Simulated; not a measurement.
# Pd(100) / 5.0 Å / 7 layers Pt(100) / 4.5 Å / Pd(100): current against voltage, part 2 of 2

Aim: the current through Pd(100) / 5.0 Å / 7 layers Pt(100) / 4.5 Å / Pd(100) against voltage, with the density solved under bias.

unnamed code; plane-wave DFT, PBE, PAW files; density and current solved under bias between two reservoirs (Landauer), atoms on ideal sites; PAW set soft_1.

So far. Step 2 (With a voltage probe of 50 meV): The biased cycles converged, and the potential of a lead differs from one period to the next by at most 46 meV, within some hundredths of an eV as wanted.

### 3. Coherent transport alone

The probe is taken away, which leaves coherent transport: elastic scattering and the film's resonances stay, the loss of phase and energy in the film goes, and states bound in the film are filled by rule, by the side they lie on.

input.yaml reads:

```yaml
crystal:
  lattice:
    - [2.7505039575, 0.0, 0.0]
    - [0.0, 2.7505039575, 0.0]
    - [0.0, 0.0, 82.1373757705]
  atoms:
    - { symbol: Pd, position: [0.0, 0.0, 0.0852230782] }
    - { symbol: Pd, position: [0.5, 0.5, 0.1089017018] }
    - { symbol: Pd, position: [0.0, 0.0, 0.1325803253] }
    - { symbol: Pd, position: [0.5, 0.5, 0.1562589489] }
    - { symbol: Pd, position: [0.0, 0.0, 0.1799375724] }
    - { symbol: Pd, position: [0.5, 0.5, 0.203616196] }
    - { symbol: Pd, position: [0.0, 0.0, 0.2272948195] }
    - { symbol: Pd, position: [0.5, 0.5, 0.250973443] }
    - { symbol: Pd, position: [0.0, 0.0, 0.2746520666] }
    - { symbol: Pd, position: [0.5, 0.5, 0.2983306901] }
    - { symbol: Pd, position: [0.0, 0.0, 0.3220093137] }
    - { symbol: Pd, position: [0.5, 0.5, 0.3456879372] }
    - { symbol: Pd, position: [0.0, 0.0, 0.3693665608] }
    - { symbol: Pt, position: [0.5, 0.5, 0.4302401881] }
    - { symbol: Pt, position: [0.0, 0.0, 0.4545080192] }
    - { symbol: Pt, position: [0.5, 0.5, 0.4787758503] }
    - { symbol: Pt, position: [0.0, 0.0, 0.5030436814] }
    - { symbol: Pt, position: [0.5, 0.5, 0.5273115125] }
    - { symbol: Pt, position: [0.0, 0.0, 0.5515793436] }
    - { symbol: Pt, position: [0.5, 0.5, 0.5758471746] }
    - { symbol: Pd, position: [0.0, 0.0, 0.6306334392] }
    - { symbol: Pd, position: [0.5, 0.5, 0.6543120628] }
    - { symbol: Pd, position: [0.0, 0.0, 0.6779906863] }
    - { symbol: Pd, position: [0.5, 0.5, 0.7016693099] }
    - { symbol: Pd, position: [0.0, 0.0, 0.7253479334] }
    - { symbol: Pd, position: [0.5, 0.5, 0.749026557] }
    - { symbol: Pd, position: [0.0, 0.0, 0.7727051805] }
    - { symbol: Pd, position: [0.5, 0.5, 0.796383804] }
    - { symbol: Pd, position: [0.0, 0.0, 0.8200624276] }
    - { symbol: Pd, position: [0.5, 0.5, 0.8437410511] }
    - { symbol: Pd, position: [0.0, 0.0, 0.8674196747] }
    - { symbol: Pd, position: [0.5, 0.5, 0.8910982982] }
    - { symbol: Pd, position: [0.0, 0.0, 0.9147769218] }
kpoints:
  mp_grid: { grid: [7, 7, 1] }
hamiltonian:
  xc: pbe
  pseudopotentials: { kind: paw, paw: { folder: soft_1 } }
scf:
  occupations: { method: fermi_dirac, width: 0.1 }
  max_iter: 80
output:
  current_voltage:
    leads: [[5, 7], [25, 27]]
    bias: [0.5]
    kmesh: [14, 14]
    de: 0.036
    electrode_ends: [12, 20]
  write_potential: true
  write_density: true
  volumetric_format: npy
```

Command:

```bash
> dft run input.yaml --threads 4 --pin off --max-ram 15360MiB --backend cpu --events-out ev --progress --plain --runs-dir out
```

Numbers of over 12 decimals in the logs are rounded to 6 here.

What it wrote:

```text
[...]
Crystal: 33 atoms, lattice volume = 621.392 Å³
Basis set: ecut = 420 eV, 12375 PW (Γ)
Bands: 357, of which v1, the nominal top of the filled ones, is band 297 counted from 1 (296 counted from 0)
Symmetry: 8 space group operations
[...]
k-points: 10 of 49
[...]
SCF iter   1: F=—  HF=-269003.074949 eV  |F-HF|=—  |Δ(HF+E_count)|=         —  Δρ=1.57e-1  dr2=6.23e3  ethr=3.10e-3  ⟨swp⟩=6.0  Hψ=12976  notcnv=0  defer=74
[...]
SCF iter  18: F=-268964.927425 eV  HF=-268964.927425 eV  |F-HF|=2.59e-8  |Δ(HF+E_count)|=   1.51e-9  Δρ=1.10e-6  dr2=2.81e-8  ethr=1.68e-11  ⟨swp⟩=12.1  Hψ=12618  notcnv=0
SCF 1 converged in 18 iterations: F = -268964.927425 eV  dr2 = 2.81e-8
[...]
bias +0 V, iteration  1: dr2 5.84e-1 eV, mean Fermi level 15.0104 eV
bias +0 V, iteration  2: dr2 1.75e-2 eV, mean Fermi level 15.0065 eV
bias +0 V, iteration  3: dr2 1.21e-2 eV, mean Fermi level 15.0125 eV
bias +0 V, iteration  4: dr2 1.98e-3 eV, mean Fermi level 15.0094 eV
bias +0 V, iteration  5: dr2 1.59e-4 eV, mean Fermi level 15.0100 eV
bias +0 V, iteration  6: dr2 5.85e-5 eV, mean Fermi level 15.0101 eV
bias +0 V, iteration  7: dr2 2.51e-5 eV, mean Fermi level 15.0100 eV
bias +0 V, iteration  8: dr2 1.39e-6 eV, mean Fermi level 15.0099 eV
bias +0 V, iteration  9: dr2 7.21e-7 eV, mean Fermi level 15.0100 eV
bias +0 V, iteration 10: dr2 5.50e-8 eV, mean Fermi level 15.0100 eV
bias +0.5 V, iteration  1: dr2 3.27e3 eV, mean Fermi level 15.1203 eV
bias +0.5 V, iteration  2: dr2 1.25e3 eV, mean Fermi level 15.0525 eV
bias +0.5 V, iteration  3: dr2 3.05e1 eV, mean Fermi level 15.0562 eV
bias +0.5 V, iteration  4: dr2 2.11e1 eV, mean Fermi level 15.0506 eV
bias +0.5 V, iteration  5: dr2 5.09e-1 eV, mean Fermi level 15.0493 eV
bias +0.5 V, iteration  6: dr2 3.27e-1 eV, mean Fermi level 15.0486 eV
bias +0.5 V, iteration  7: dr2 2.04e-1 eV, mean Fermi level 15.0486 eV
bias +0.5 V, iteration  8: dr2 2.17e-2 eV, mean Fermi level 15.0488 eV
bias +0.5 V, iteration  9: dr2 2.42e-3 eV, mean Fermi level 15.0489 eV
bias +0.5 V, iteration 10: dr2 9.97e-4 eV, mean Fermi level 15.0495 eV
bias +0.5 V, iteration 11: dr2 3.45e-4 eV, mean Fermi level 15.0493 eV
bias +0.5 V, iteration 12: dr2 8.36e-6 eV, mean Fermi level 15.0493 eV
bias +0.5 V, iteration 13: dr2 9.80e-7 eV, mean Fermi level 15.0493 eV
bias +0.5 V, iteration 14: dr2 4.66e-7 eV, mean Fermi level 15.0493 eV
bias +0.5 V, iteration 15: dr2 1.14e-7 eV, mean Fermi level 15.0493 eV
bias +0.5 V, iteration 16: dr2 2.56e-8 eV, mean Fermi level 15.0493 eV
transmission: 249 of 2484 steps passed
transmission: 497 of 2484 steps passed
[...]
transmission: 2484 of 2484 steps passed
[...]
SCF converged after 18 iterations
Free energy (F): -268964.927425 eV
[...]
Internal energy: -268962.856432 eV  (E = F + TS)
E sigma→0 (E₀):  -268963.891928 eV
Entropy (-TS):   -2.070993 eV (-62.757 meV/atom)
Fermi energy:    15.006542 eV
[...]
--- Band table (eV; the first three rows and the last of 10) ---
  k-point 0: bands = [... 293 lower, 14.6641, 14.7814, 14.7815, 14.7887, 14.8702, 14.8703, 14.9208, 14.9208, ... 56 higher]
  k-point 1: bands = [... 293 lower, 14.4457, 14.6039, 14.6042, 14.6049, 14.6689, 14.6797, 14.6801, 14.7707, ... 56 higher]
  k-point 2: bands = [... 293 lower, 14.5963, 14.6008, 14.7405, 14.7407, 14.7923, 14.7926, 14.8066, 14.8713, ... 56 higher]
  k-point 9: bands = [... 293 lower, 15.3587, 15.3593, 15.6707, 15.7161, 16.4821, 17.4480, 17.4481, 17.9549, ... 56 higher]
--- Current–voltage curve ---
[...]
electrodes : end at 30.34 and 51.80 Å
  density    : 397 bands, filled at a thermal energy of 1.000e-1 eV; current at 300 K
[...]
At 0 V the conductance is 2.4340e-6 S, 3.2173e13 S/m².
  At 0.5 V, more electrons lie in bound states, which couple to no lead and are filled by their side, than have moved since 0 V: before a thin film that holds them the field can be low. See output.current_voltage.electrode_ends.
```

Elapsed: 21 min, on 4 threads of Arm Neoverse V1, shared host; peak memory 5.4 GiB.

This step gave:

| Property | Result |
| --- | --- |
| conductance at 0 V | 3.22e13 S/m² |
| conductance at 0 V per cell | 0.03141 G₀ |
| current at 0.5 V | 1.46e-6 A |
| voltage drop at 0.5 V | 0.4973 V |
| I/V at the lowest positive bias, per cell | 0.03777 G₀ |

Cell area 7.565 Å². Table of current through one cell, I by bias:

```csv
bias (V),"current through one cell, I (μA)"
0.000,0
0.500,1.46
```

Curves for up to five of the biases; the window between the two Fermi levels is ±V/2. The transmission per spin, zone mean by energy, zero at the mean Fermi level; read off at these points:

```csv
energy (eV),0 V,0.5 V
-0.540,-,0.0324
-0.504,-,0.0671
-0.432,-,0.100
-0.396,-,0.0275
-0.324,-,0.0336
-0.288,0.0501,0.0815
-0.252,0.0581,0.0422
-0.216,0.0336,0.0403
-0.180,0.0209,0.0207
-0.144,0.0447,0.0201
-0.072,0.0648,0.0229
-0.036,0.0335,0.0446
0.000,0.0514,0.0367
0.036,0.0197,0.0621
0.072,0.0147,0.0701
0.144,0.0328,0.0332
0.180,0.0356,0.0201
0.216,0.0434,0.0158
0.252,0.0958,0.0226
0.288,0.0651,0.0123
0.324,-,0.0125
0.396,-,0.0191
0.432,-,0.0278
0.504,-,0.0868
0.540,-,0.0524
```

The open channels of the leads at 0 V, zone mean by energy, zero at the Fermi level:

```csv
energy (eV),channels left,channels right
-0.288,2.24,2.24
-0.252,2.27,2.27
-0.216,2.51,2.51
-0.180,2.41,2.41
-0.144,2.37,2.37
-0.108,2.24,2.24
-0.072,2.09,2.09
-0.036,1.80,1.80
0.000,1.47,1.47
0.036,1.19,1.19
0.072,1.07,1.07
0.108,1.03,1.03
0.144,1.05,1.05
0.180,1.05,1.05
0.216,0.781,0.781
0.252,0.781,0.781
0.288,0.658,0.658
```

Hartree potential energy less that at 0 V, planar mean, 0.5 V against z:

z (Å), Hartree potential energy less that at 0 V, planar mean, 0.5 V (eV) and a bar from the least value:
```
        0      0.040 ###############
        5      0.265 #############################
       10      0.289 ##############################
       15      0.289 ##############################
       20      0.287 ##############################
       25      0.288 ##############################
       30      0.285 ##############################
       35     -0.159 ###
       40     -0.163 ###
       45     -0.182 ##
       50     -0.181 ##
       55     -0.209 
       60     -0.209 
       65     -0.210 
       70     -0.210 
       75     -0.211 
       80     -0.058 #########
```

The conductance at 0 V is 3.2e13 S/m², 5.6 % under the 3.4e13 S/m² of the last finished run.

### 4. Outcome

| Quantity | Value |
| --- | --- |
| conductance at 0 V, with the probe | 3.4e13 S/m² |
| current density at 0.5 V, with the probe | 2.06e13 A/m² |
| voltage drop at 0.5 V, with the probe | 0.496 V |

In words: With the voltage probe the junction passes 2.1e13 A/m² at 0.5 V and has a conductance of 3.4e13 S/m² at 0 V. With 0.033 G0 per surface cell the junction is in the tunnelling regime. 99.2 % of the bias falls between the cuts in the two leads at 0.5 V, the rest at the reservoirs. On every other k-point the current with the probe differs by up to 45 % (at 0.5 V), so the mesh isn't converged. On every other k-point the current without the probe differs by up to 67 % (at 0.5 V), so these currents give the order of magnitude alone. With the voltage probe the current at 0.5 V is 1.07 times that of coherent transport alone, a difference no larger than the currents' own change on the half mesh. Spin-orbit coupling is left out, which matters for Pt. Pt(100) is compressed by 0.82 % in plane to fit Pd(100), at its own atomic volume.

[Logs are printed without paths, hosts, clocks, repeated set-up lines and the standing remarks that a program may print on its own settings, such as how far it seeks lower states.]

[Hosts, paths, dates, database ids (printed as entryN), source tags and the programs' standing remarks are cut or masked in the printed files.]
